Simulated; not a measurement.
Entries from a set of simulations; values are calculated unless marked as measured.

```
! title: Simulated STM of Ni monolayer on Cr(110), started antiferromagnetic
! method: plane-wave DFT, PBE, built-in PAW; Tersoff-Hamann images (and 3 further levels or steps)
! program: unnamed code
! settings of one run: cutoff 420 eV, 16×20×1 k-mesh, Fermi-Dirac occupations, smearing width 0.05 eV, collinear spin, surface Ni monolayer on Cr(110), started antiferromagnetic, biases (-0.2, -0.7, -1.5, 0.2, 0.7, 1.5) V, heights (2.5, 4) Å, PAW set soft 2, starting moments 0 0 0 0 0 0 0 0 3 -3 μB
! cost: 6 runs, 3.1 h in all on 4 threads of Arm Neoverse V1, shared host (the runs of this entry)
! notes: The run is spin-polarised, with a total moment of 0.00 μB a cell (absolute 11.78). The program’s warnings: given moment on shells, published levels not confirmed and xc potential rough in thin density. The in-plane cell was held at the value typed in, not relaxed.
! work function: 4.67 eV
! filled states, sample bias -0.2 V, setpoint the mean density at 2.5 Å: corrugation 0.079 Å, highest over Ni
! filled states, sample bias -0.2 V, setpoint the mean density at 4 Å: corrugation 0.0073 Å, too flat to name a site
! filled states, sample bias -0.7 V, setpoint the mean density at 2.5 Å: corrugation 0.093 Å, highest over Ni
! filled states, sample bias -0.7 V, setpoint the mean density at 4 Å: corrugation 0.010 Å, highest over Ni
! filled states, sample bias -1.5 V, setpoint the mean density at 2.5 Å: corrugation 0.079 Å, highest over Ni
! filled states, sample bias -1.5 V, setpoint the mean density at 4 Å: corrugation 0.0079 Å, too flat to name a site
! empty states, sample bias +0.2 V, setpoint the mean density at 2.5 Å: corrugation 0.063 Å, highest over Ni
! empty states, sample bias +0.2 V, setpoint the mean density at 4 Å: corrugation 0.0050 Å, too flat to name a site
! empty states, sample bias +0.7 V, setpoint the mean density at 2.5 Å: corrugation 0.073 Å, highest over Ni
! empty states, sample bias +0.7 V, setpoint the mean density at 4 Å: corrugation 0.0070 Å, too flat to name a site
! empty states, sample bias +1.5 V, setpoint the mean density at 2.5 Å: corrugation 0.065 Å, highest over Ni
! empty states, sample bias +1.5 V, setpoint the mean density at 4 Å: corrugation 0.0063 Å, too flat to name a site
CELL_PARAMETERS angstrom
4.07294 0.00000 0.00000
0.00000 2.88000 0.00000
0.00000 0.00000 25.01401
ATOMIC_POSITIONS crystal
Cr 0.00000 0.00000 0.33981
Cr 0.50000 0.50000 0.33981
Cr 0.00000 0.50000 0.42122
Cr 0.50000 0.00000 0.42122
Cr 0.00000 0.00000 0.50195
Cr 0.50000 0.50000 0.50195
Cr 0.00000 0.50000 0.58195
Cr 0.50000 0.00000 0.58195
Ni 0.00000 0.00000 0.65806
Ni 0.50000 0.50000 0.65806
```

[Logs are printed without paths, hosts, clocks, repeated set-up lines and the standing remarks that a program may print on its own settings, such as how far it seeks lower states.]

[Hosts, paths, dates, database ids (printed as entryN), source tags and the programs' standing remarks are cut or masked in the printed files.]
